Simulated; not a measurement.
**Simulated STM of Rh(110)-(2x1)-N, hollow site**

What would an STM show on Rh(110)-(2x1)-N, hollow site at several biases?

Calculated with an electronic-structure code; plane-wave DFT, PBE, built-in PAW, in the first sound run; inputs show where later runs differ.

Most raw output is cut from this account.

## 1. The starting structure

The cell holds 11 atoms: 10 Rh and 1 N. Its edges and angles: a = 3.800 Å, b = 5.374 Å, c = 22.874 Å, α = 90.0°, β = 90.0°, γ = 90.0°. Vacuum lies along c.

Structure file:

```cif
data_structure
_symmetry_space_group_name_H-M 'P 1'
_symmetry_Int_Tables_number 1
_cell_length_a 3.8000
_cell_length_b 5.3740
_cell_length_c 22.8740
_cell_angle_alpha 90.000
_cell_angle_beta 90.000
_cell_angle_gamma 90.000
_cell_volume 467.12
loop_
_atom_site_label
_atom_site_type_symbol
_atom_site_fract_x
_atom_site_fract_y
_atom_site_fract_z
_atom_site_occupancy
Rh1 Rh 0.00000 0.00000 0.37160 1
Rh2 Rh 0.00000 0.50000 0.37160 1
Rh3 Rh 0.50000 0.25000 0.43034 1
Rh4 Rh 0.50000 0.75000 0.43034 1
Rh5 Rh 0.00000 0.00000 0.48907 1
Rh6 Rh 0.00000 0.50000 0.48907 1
Rh7 Rh 0.50000 0.25000 0.54781 1
Rh8 Rh 0.50000 0.75000 0.54781 1
Rh9 Rh 0.00000 0.00000 0.60654 1
Rh10 Rh 0.00000 0.50000 0.60654 1
N11 N 0.50000 0.25000 0.62840 1
```

## 2. Relaxation

The structure is relaxed first, because levels and dipoles at a surface follow the positions of the outer atoms.

input.yaml reads:

```yaml
crystal:
  lattice:
    - [3.8, 0.0, 0.0]
    - [0.0, 5.374011537, 0.0]
    - [0.0, 0.0, 22.874011537]
  atoms:
    - { symbol: Rh, position: [0.0, 0.0, 0.3716007569] }
    - { symbol: Rh, position: [0.0, 0.5, 0.3716007569] }
    - { symbol: Rh, position: [0.5, 0.25, 0.4303356614] }
    - { symbol: Rh, position: [0.5, 0.75, 0.4303356614] }
    - { symbol: Rh, position: [0.0, 0.0, 0.489070566] }
    - { symbol: Rh, position: [0.0, 0.5, 0.489070566] }
    - { symbol: Rh, position: [0.5, 0.25, 0.5478054705] }
    - { symbol: Rh, position: [0.5, 0.75, 0.5478054705] }
    - { symbol: Rh, position: [0.0, 0.0, 0.6065403751] }
    - { symbol: Rh, position: [0.0, 0.5, 0.6065403751] }
    - { symbol: "N", position: [0.5, 0.25, 0.6283992431] }
kpoints:
  mp_grid: { grid: [7, 5, 1] }
hamiltonian:
  xc: pbe
scf:
  occupations: { method: fermi_dirac, width: 0.1 }
  convergence: { dr2_threshold: 1.0e-08 }
efield:
  axis: 3
  dipole_correction: true
  ramp_position: 0.97
  ramp_width: 0.06
relax:
  f_tol: 0.015
  max_steps: 90
  constraints: [{ sites: [0, 1, 2, 3] }]
output:
  write_potential: true
  write_density: true
  volumetric_format: npy
```

Launch:

```console
> dft run input.yaml --threads 4 --pin off --max-ram 6144MiB --backend cpu --events-out ev --progress --plain --runs-dir out
```

Run time: 90 s. Hardware: 4 threads of Arm Neoverse V1, shared host; peak memory 1.3 GiB; 5.7 min of CPU time.

This run has no spin polarisation although its electron count is odd.

Step by step:

```
step  energy less that of the first step (eV)  largest force component (eV/Å)
   1                                   0.0000                          0.7471
   2                                  -0.0840                          0.4255
   3                                  -0.0928                          0.1058
   4                                  -0.0930                          0.0926
   5                                  -0.0933                          0.0007
```

Forces are held to the 4 operations that the run works with; a distortion that breaks them can't arise in this run.

The atoms that moved most (Å):

```
atom     dx      dy      dz  length
 Rh8  0.000   0.000   0.122   0.122
 Rh9  0.000   0.045   0.027   0.052
Rh10  0.000  -0.045   0.027   0.052
 Rh6  0.000   0.006  -0.036   0.036
 Rh5  0.000  -0.006  -0.036   0.036
 N11  0.000   0.000   0.027   0.027
```

Final coordinates:

```cif
data_structure
_symmetry_space_group_name_H-M 'P 1'
_symmetry_Int_Tables_number 1
_cell_length_a 3.8000
_cell_length_b 5.3740
_cell_length_c 22.8740
_cell_angle_alpha 90.000
_cell_angle_beta 90.000
_cell_angle_gamma 90.000
_cell_volume 467.12
loop_
_atom_site_label
_atom_site_type_symbol
_atom_site_fract_x
_atom_site_fract_y
_atom_site_fract_z
_atom_site_occupancy
Rh1 Rh 0.00000 0.00000 0.37160 1
Rh2 Rh 0.00000 0.50000 0.37160 1
Rh3 Rh 0.50000 0.25000 0.43034 1
Rh4 Rh 0.50000 0.75000 0.43034 1
Rh5 Rh 0.00000 0.99892 0.48750 1
Rh6 Rh 0.00000 0.50108 0.48750 1
Rh7 Rh 0.50000 0.25000 0.54782 1
Rh8 Rh 0.50000 0.75000 0.55313 1
Rh9 Rh 0.00000 0.00830 0.60770 1
Rh10 Rh 0.00000 0.49170 0.60770 1
N11 N 0.50000 0.25000 0.62957 1
```

Numbers from this step:

- energy at zero smearing: -64405.8898 eV
- work function, upper face: 5.105 eV
- work function, lower face: 4.512 eV
- dipole along the normal: -0.06695 e·Å
- step between the vacuum levels: 0.5932 eV

The relaxation took 5 steps and lowered the energy by 0.093 eV; the largest force on the free atoms ends at 7.2e-4 eV/Å.

The work function of the upper face is 5.11 eV.

## 3. Images and spectra

This step: plane-wave DFT, PBE, built-in PAW; Tersoff-Hamann images.

In the Tersoff-Hamann model the current follows the density of the states between the Fermi level and the bias, at the tip's place. That density is a faint tail, so the mesh is dense, empty bands are added and converged tightly, and narrow windows give the spectrum.

input.yaml reads:

```yaml
crystal:
  lattice:
    - [3.8, 0.0, 0.0]
    - [0.0, 5.374011537, 0.0]
    - [0.0, 0.0, 22.874011537]
  atoms:
    - { symbol: Rh, position: [0.0, 0.0, 0.3716007569] }
    - { symbol: Rh, position: [0.0, 0.5, 0.3716007569] }
    - { symbol: Rh, position: [0.5, 0.25, 0.4303356614] }
    - { symbol: Rh, position: [0.5, 0.75, 0.4303356614] }
    - { symbol: Rh, position: [0.0, -0.0010801792, 0.4875014994] }
    - { symbol: Rh, position: [0.0, 0.5010801792, 0.4875014994] }
    - { symbol: Rh, position: [0.5, 0.25, 0.547817472] }
    - { symbol: Rh, position: [0.5, 0.75, 0.5531347579] }
    - { symbol: Rh, position: [0.0, 0.0083008247, 0.607701852] }
    - { symbol: Rh, position: [0.0, 0.4916991753, 0.607701852] }
    - { symbol: "N", position: [0.5, 0.25, 0.6295728098] }
kpoints:
  mp_grid: { grid: [16, 12, 1] }
hamiltonian:
  xc: pbe
scf:
  occupations: { method: fermi_dirac, width: 0.05 }
  convergence: { dr2_threshold: 1.0e-09 }
  n_extra_bands: 23
efield:
  axis: 3
  dipole_correction: true
  ramp_position: 0.97
  ramp_width: 0.06
output:
  band_densities:
    - { e_range: [-0.2, 0] }
    - { e_range: [-0.7, 0] }
    - { e_range: [-1.5, 0] }
    - { e_range: [0, 0.2] }
    - { e_range: [0, 0.7] }
    - { e_range: [0, 1.5] }
    - { e_range: [-2.0, -1.8] }
    - { e_range: [-1.8, -1.6] }
    - { e_range: [-1.6, -1.4] }
    - { e_range: [-1.4, -1.2] }
    - { e_range: [-1.2, -1.0] }
    - { e_range: [-1.0, -0.8] }
    - { e_range: [-0.8, -0.6] }
    - { e_range: [-0.6, -0.4] }
    - { e_range: [-0.4, -0.2] }
    - { e_range: [0.2, 0.4] }
    - { e_range: [0.4, 0.6] }
    - { e_range: [0.6, 0.8] }
    - { e_range: [0.8, 1.0] }
    - { e_range: [1.0, 1.2] }
    - { e_range: [1.2, 1.4] }
    - { e_range: [1.4, 1.6] }
    - { e_range: [1.6, 1.8] }
    - { e_range: [1.8, 2.0] }
  band_residual_tolerance: 0.0001
  dos: { projected: true, e_range: [-5, 4] }
  write_potential: true
  write_density: true
  volumetric_format: npy
```

Run time: 2.7 min. Hardware: 4 threads; peak memory 3.5 GiB.

Numbers from this step:

```
energy at zero smearing        : -64405.8747 eV
work function, lower face      : 4.504 eV
dipole along the normal        : -0.06783 e·Å
decay constant at -0.2 V       : 1.286 Å⁻¹
decay constant at -0.7 V       : 1.281 Å⁻¹
decay constant at -1.5 V       : 1.313 Å⁻¹
decay constant at +0.2 V       : 1.267 Å⁻¹
decay constant at +0.7 V       : 1.217 Å⁻¹
decay constant at +1.5 V       : 1.089 Å⁻¹
step between the vacuum levels : 0.6010 eV
```

Tip height over the top atom over a1 and a2. Constant current at the density 3.351e-06 e/Å^3, sample bias +0.2 V.

Ten even steps from '0' (3.24 Å) to '9' (3.64 Å):
```
999988765432111123456788999
999887665421100112456678899
998877654321000012345677889
888877654321000012345677888
888877654321000012345677888
998877654321000012345677889
999887665421100112456678899
999988765432111123456788999
999988765432211223456788999
999988765443222234456788999
999887765443222234456778899
998887765443322334456778889
888877665443333334456677888
888877665443333334456677888
998887765443322334456778889
999887765443222234456778899
999988765443222234456788999
999988765432211223456788999
```
Columns: a1 from 0 to 0.963; rows upwards: a2 from 0 to 0.944.

Tip height over the top atom over a1 and a2. Constant current at the density 4.876e-05 e/Å^3, sample bias +1.5 V.

Ten even steps from '0' (3.41 Å) to '9' (3.60 Å):
```
999887654321000012345678899
999987654321100112345678999
999987654321100112345678999
999987654321100112345678999
999987654321100112345678999
999987654321100112345678999
999987654321100112345678999
999887654321000012345678899
988876543321000012334567888
777765543211000011234556777
666554432110000001123445566
555443321100000000112334455
444333211000000000011233344
444333211000000000011233344
555443321100000000112334455
666554432110000001123445566
777765543211000011234556777
988876543321000012334567888
```
Columns: a1 from 0 to 0.963; rows upwards: a2 from 0 to 0.944.

Tip height over the top atom over a1 and a2. Constant current at the density 1.009e-05 e/Å^3, sample bias -0.7 V.

Values in Å, 12 rows by 16 columns, each cell a mean:
```
3.64 3.63 3.61 3.56 3.51 3.45 3.39 3.34 3.33 3.35 3.41 3.47 3.53 3.58 3.62 3.64
3.65 3.64 3.61 3.57 3.52 3.45 3.39 3.34 3.33 3.36 3.42 3.48 3.54 3.59 3.62 3.64
3.65 3.64 3.61 3.57 3.52 3.45 3.39 3.34 3.33 3.36 3.42 3.48 3.54 3.59 3.63 3.65
3.65 3.64 3.61 3.57 3.52 3.45 3.39 3.34 3.33 3.36 3.42 3.48 3.54 3.59 3.63 3.65
3.65 3.63 3.61 3.57 3.51 3.45 3.39 3.34 3.33 3.36 3.41 3.48 3.54 3.59 3.62 3.64
3.63 3.62 3.60 3.55 3.50 3.44 3.38 3.33 3.32 3.35 3.40 3.46 3.52 3.57 3.61 3.63
3.60 3.59 3.57 3.53 3.47 3.41 3.35 3.31 3.30 3.32 3.38 3.44 3.50 3.55 3.58 3.60
3.58 3.57 3.54 3.50 3.45 3.39 3.33 3.29 3.28 3.30 3.35 3.41 3.47 3.52 3.55 3.57
3.56 3.55 3.52 3.48 3.43 3.37 3.31 3.27 3.26 3.28 3.33 3.39 3.45 3.50 3.53 3.55
3.57 3.56 3.53 3.49 3.44 3.38 3.32 3.28 3.27 3.29 3.34 3.40 3.46 3.51 3.54 3.56
3.60 3.59 3.56 3.52 3.47 3.41 3.35 3.30 3.29 3.32 3.37 3.43 3.49 3.54 3.57 3.59
3.62 3.61 3.59 3.54 3.49 3.43 3.37 3.33 3.31 3.34 3.40 3.46 3.51 3.56 3.60 3.62
```
Columns: a1 from 0 to 0.963; rows upwards: a2 from 0 to 0.944.

Tip height over the top atom over a1 and a2. Constant current at the density 1.887e-05 e/Å^3, sample bias -1.5 V.

Values in Å, 12 rows by 16 columns, each cell a mean:
```
3.63 3.62 3.60 3.57 3.53 3.49 3.45 3.42 3.41 3.43 3.46 3.50 3.55 3.58 3.61 3.62
3.64 3.63 3.61 3.58 3.54 3.50 3.46 3.44 3.43 3.44 3.48 3.52 3.56 3.60 3.62 3.64
3.65 3.64 3.62 3.59 3.55 3.51 3.47 3.44 3.44 3.45 3.49 3.53 3.57 3.60 3.63 3.64
3.65 3.64 3.62 3.59 3.55 3.51 3.47 3.44 3.43 3.45 3.48 3.52 3.56 3.60 3.63 3.64
3.63 3.62 3.61 3.57 3.53 3.49 3.45 3.43 3.42 3.43 3.47 3.51 3.55 3.59 3.61 3.63
3.61 3.60 3.58 3.55 3.51 3.47 3.43 3.40 3.39 3.41 3.44 3.48 3.53 3.56 3.59 3.61
3.56 3.55 3.53 3.50 3.46 3.42 3.38 3.35 3.34 3.36 3.39 3.44 3.48 3.52 3.54 3.56
3.52 3.51 3.49 3.46 3.41 3.37 3.33 3.30 3.30 3.31 3.35 3.39 3.43 3.47 3.50 3.52
3.49 3.48 3.46 3.42 3.38 3.34 3.30 3.27 3.26 3.28 3.31 3.36 3.40 3.44 3.47 3.49
3.50 3.49 3.47 3.44 3.40 3.35 3.31 3.28 3.28 3.29 3.33 3.37 3.41 3.45 3.48 3.50
3.55 3.54 3.52 3.49 3.45 3.41 3.37 3.34 3.33 3.35 3.38 3.42 3.47 3.50 3.53 3.55
3.59 3.58 3.56 3.53 3.49 3.45 3.41 3.38 3.38 3.39 3.43 3.47 3.51 3.55 3.57 3.59
```
Columns: a1 from 0 to 0.963; rows upwards: a2 from 0 to 0.944.

Density over a1 and a2. Constant height 3.5 Å over the top atom, sample bias +1.5 V.

Values in units of 1e-5 e/Å³, 12 rows by 16 columns, each cell a mean:
```
6.0 5.9 5.7 5.4 5.0 4.7 4.4 4.2 4.2 4.3 4.5 4.8 5.2 5.5 5.8 6.0
6.1 6.0 5.7 5.4 5.0 4.7 4.4 4.3 4.2 4.3 4.5 4.8 5.2 5.6 5.8 6.0
6.0 5.9 5.7 5.4 5.0 4.7 4.4 4.3 4.2 4.3 4.5 4.8 5.2 5.5 5.8 6.0
6.0 5.9 5.7 5.4 5.0 4.7 4.4 4.3 4.2 4.3 4.5 4.8 5.2 5.5 5.8 6.0
6.0 5.9 5.7 5.4 5.0 4.7 4.4 4.2 4.2 4.3 4.5 4.8 5.2 5.5 5.8 6.0
5.9 5.8 5.6 5.3 4.9 4.6 4.4 4.2 4.2 4.3 4.5 4.7 5.1 5.4 5.7 5.8
5.5 5.4 5.2 5.0 4.7 4.5 4.3 4.2 4.1 4.2 4.3 4.6 4.8 5.1 5.3 5.4
5.1 5.0 4.9 4.7 4.5 4.3 4.2 4.1 4.1 4.1 4.2 4.4 4.6 4.8 5.0 5.1
4.8 4.8 4.7 4.5 4.4 4.2 4.1 4.1 4.1 4.1 4.2 4.3 4.4 4.6 4.7 4.8
4.9 4.9 4.8 4.6 4.4 4.3 4.2 4.1 4.1 4.1 4.2 4.3 4.5 4.7 4.8 4.9
5.4 5.3 5.1 4.9 4.7 4.4 4.2 4.1 4.1 4.2 4.3 4.5 4.8 5.0 5.2 5.3
5.8 5.7 5.5 5.2 4.9 4.6 4.3 4.2 4.2 4.2 4.4 4.7 5.0 5.3 5.5 5.7
```
Columns: a1 from 0 to 0.963; rows upwards: a2 from 0 to 0.944.

Local density of states 4 A over the top atom against energy, zero at the Fermi level; values in e/(Å³ eV):

```
energy (eV)  mean over the cell  over N (atom 11)  over Rh (atom 9)
      -1.90              6.9e-7            8.4e-7            6.3e-7
      -1.70              1.5e-6            1.6e-6            1.5e-6
      -1.50              1.4e-6            9.0e-7            1.5e-6
      -1.30              2.4e-6            1.1e-6            2.9e-6
      -1.10              4.1e-6            2.8e-6            4.5e-6
      -0.90              3.0e-6            1.4e-6            3.5e-6
      -0.70              2.6e-6            1.3e-6            3.3e-6
      -0.50              4.3e-6            2.4e-6            5.5e-6
      -0.30              4.9e-6            3.5e-6            6.4e-6
      -0.10              3.5e-6            2.2e-6            4.9e-6
       0.10              4.7e-6            3.6e-6            6.4e-6
       0.30              4.5e-6            2.3e-6            6.3e-6
       0.50              8.3e-6            2.8e-6            1.0e-5
       0.70              1.1e-5            6.1e-6            1.3e-5
       0.90              1.1e-5            5.3e-6            1.4e-5
       1.10              8.4e-6            9.0e-6            9.2e-6
       1.30              2.5e-5            2.8e-5            2.5e-5
       1.50              2.8e-5            3.2e-5            2.7e-5
       1.70              3.4e-5            3.4e-5            3.5e-5
       1.90              4.3e-5            4.0e-5            4.5e-5
```

States from -1.5 to 0 eV. Table of planar mean of the window's density by height over the top atom:

```
height over the top atom (Å)  planar mean of the window's density (e/Å³)
                        1.50                                     0.00358
                        1.75                                     0.00184
                        2.00                                      9.5e-4
                        2.25                                      5.0e-4
                        2.50                                      2.6e-4
                        2.75                                      1.3e-4
                        3.00                                      7.0e-5
                        3.25                                      3.6e-5
                        3.50                                      1.9e-5
                        3.75                                      9.8e-6
                        4.00                                      5.1e-6
                        4.25                                      2.6e-6
                        4.50                                      1.4e-6
                        4.75                                      7.1e-7
                        5.00                                      3.7e-7
                        5.25                                      1.9e-7
                        5.50                                      1.0e-7
                        5.75                                      5.2e-8
                        6.00                                      2.7e-8
                        6.25                                      1.4e-8
                        6.50                                      7.4e-9
                        6.75                                      3.9e-9
```

Projected DOS per atom over height of the atomic layer and energy from the Fermi level. Layers: Rh2 Rh2 Rh2 Rh2 Rh2 N from below.

Ten even steps from '0' (0.14 states/eV) to '9' (2.49 states/eV), each cell a mean:
```
000000
000000
000000
000000
000001
000112
100124
212122
777441
866671
863670
845461
865481
944481
754561
867581
777671
555550
674442
354322
266422
156421
```
Columns: height of the atomic layer (Å) from 8.5 to 14.4 (not evenly spaced); rows upwards: energy from the Fermi level (eV) from -4.97 to 3.92.

Band density in the cb plane at fractional x = 0.500, with atoms of Rh and N within 0.2 Å of it.

Values in Å⁻³, 8 rows by 16 columns, each cell a mean:
```
0.00 0.00 0.00 0.02 0.02 0.00 0.03 0.01 0.00 0.00 0.00 0.00 0.00 0.00 0.00 0.00
0.00 0.00 0.01 0.14 0.12 0.01 0.15 0.08 0.00 0.00 0.00 0.00 0.00 0.00 0.00 0.00
0.00 0.00 0.01 0.10 0.09 0.01 0.10 0.05 0.00 0.00 0.00 0.00 0.00 0.00 0.00 0.00
0.00 0.00 0.00 0.01 0.01 0.00 0.01 0.01 0.00 0.00 0.00 0.00 0.00 0.00 0.00 0.00
0.00 0.00 0.00 0.02 0.02 0.00 0.02 0.01 0.01 0.00 0.00 0.00 0.00 0.00 0.00 0.00
0.00 0.00 0.00 0.11 0.09 0.01 0.11 0.02 0.03 0.00 0.00 0.00 0.00 0.00 0.00 0.00
0.00 0.00 0.00 0.09 0.08 0.01 0.09 0.02 0.03 0.00 0.00 0.00 0.00 0.00 0.00 0.00
0.00 0.00 0.00 0.01 0.01 0.00 0.01 0.00 0.00 0.00 0.00 0.00 0.00 0.00 0.00 0.00
```
Columns run along c (16.0 Å, from fractional 0.27 to 0.97 of the cell), rows up along b (5.4 Å). Atoms in or near the plane, at fractional coordinates: Rh at (0.43, 0.25), Rh at (0.43, 0.75), Rh at (0.55, 0.25), Rh at (0.55, 0.75), N at (0.63, 0.25).

Band density in the cb plane at fractional x = 0.500, with atoms of Rh and N within 0.2 Å of it.

Ten steps, logarithmic in the rise over the least value, from '0' (0.00 Å⁻³) to '9' (0.72 Å⁻³), each cell a mean:
```
00011111234431112344321000000000000000000000
00001122467763135777542100000000000000000000
00001124689985247989853100000000000000000000
00001124799985248999853100000000000000000000
00001123578874136888742100000000000000000000
00001112355542124565431000000000000000000000
00011111123221012233210000000000000000000000
00001111234431113333101210000000000000000000
00001112467763135666323431000000000000000000
00000112588874236887425652000000000000000000
00000013689974225896325652000000000000000000
00000112578874236787425642000000000000000000
00001111345542124554212321000000000000000000
00011111122221012222100110000000000000000000
```
Columns run along c (16.0 Å, from fractional 0.27 to 0.97 of the cell), rows up along b (5.4 Å). Atoms in or near the plane, at fractional coordinates: Rh at (0.43, 0.25), Rh at (0.43, 0.75), Rh at (0.55, 0.25), Rh at (0.55, 0.75), N at (0.63, 0.25).

Band density in the cb plane at fractional x = 0.500, with atoms of Rh and N within 0.2 Å of it.

Values in units of 1e-1 Å⁻³, 8 rows by 16 columns, each cell a mean:
```
 0.0  0.1  0.3  1.5  1.4  0.3  2.2  1.2  0.2  0.0  0.0  0.0  0.0  0.0  0.0  0.0
 0.0  0.1  0.6  7.3  6.5  1.1 10.0  5.1  0.3  0.0  0.0  0.0  0.0  0.0  0.0  0.0
 0.0  0.1  0.5  5.5  4.9  0.9  7.4  4.0  0.2  0.0  0.0  0.0  0.0  0.0  0.0  0.0
 0.0  0.1  0.2  0.7  0.7  0.2  1.0  0.6  0.2  0.0  0.0  0.0  0.0  0.0  0.0  0.0
 0.0  0.1  0.2  1.5  1.3  0.4  1.6  0.5  0.6  0.1  0.0  0.0  0.0  0.0  0.0  0.0
 0.0  0.1  0.5  7.6  6.8  0.8  6.8  1.7  2.7  0.4  0.0  0.0  0.0  0.0  0.0  0.0
 0.0  0.1  0.5  5.6  5.0  0.8  5.9  1.7  2.2  0.3  0.0  0.0  0.0  0.0  0.0  0.0
 0.0  0.1  0.2  0.7  0.7  0.2  0.8  0.3  0.3  0.1  0.0  0.0  0.0  0.0  0.0  0.0
```
Columns run along c (16.0 Å, from fractional 0.27 to 0.97 of the cell), rows up along b (5.4 Å). Atoms in or near the plane, at fractional coordinates: Rh at (0.43, 0.25), Rh at (0.43, 0.75), Rh at (0.55, 0.25), Rh at (0.55, 0.75), N at (0.63, 0.25).

By hand: a state at energy E under a flat barrier decays with κ = 0.512 √(barrier in eV) Å⁻¹. For the window at +0.2 V the mean barrier is 5.11 − (+0.10) = 5.01 eV, so κ = 1.15 Å⁻¹ for states at the zone centre; the fit gives 1.27 Å⁻¹. It is larger, as for states with momentum along the surface, which decay faster.

Over the biases and setpoints the corrugation runs from 0.18 to 0.53 Å.

(Continued in part 2 of 2.)

[Logs are printed without paths, hosts, clocks, repeated set-up lines and the standing remarks that a program may print on its own settings, such as how far it seeks lower states.]

[Hosts, paths, dates, database ids (printed as entryN), source tags and the programs' standing remarks are cut or masked in the printed files.]
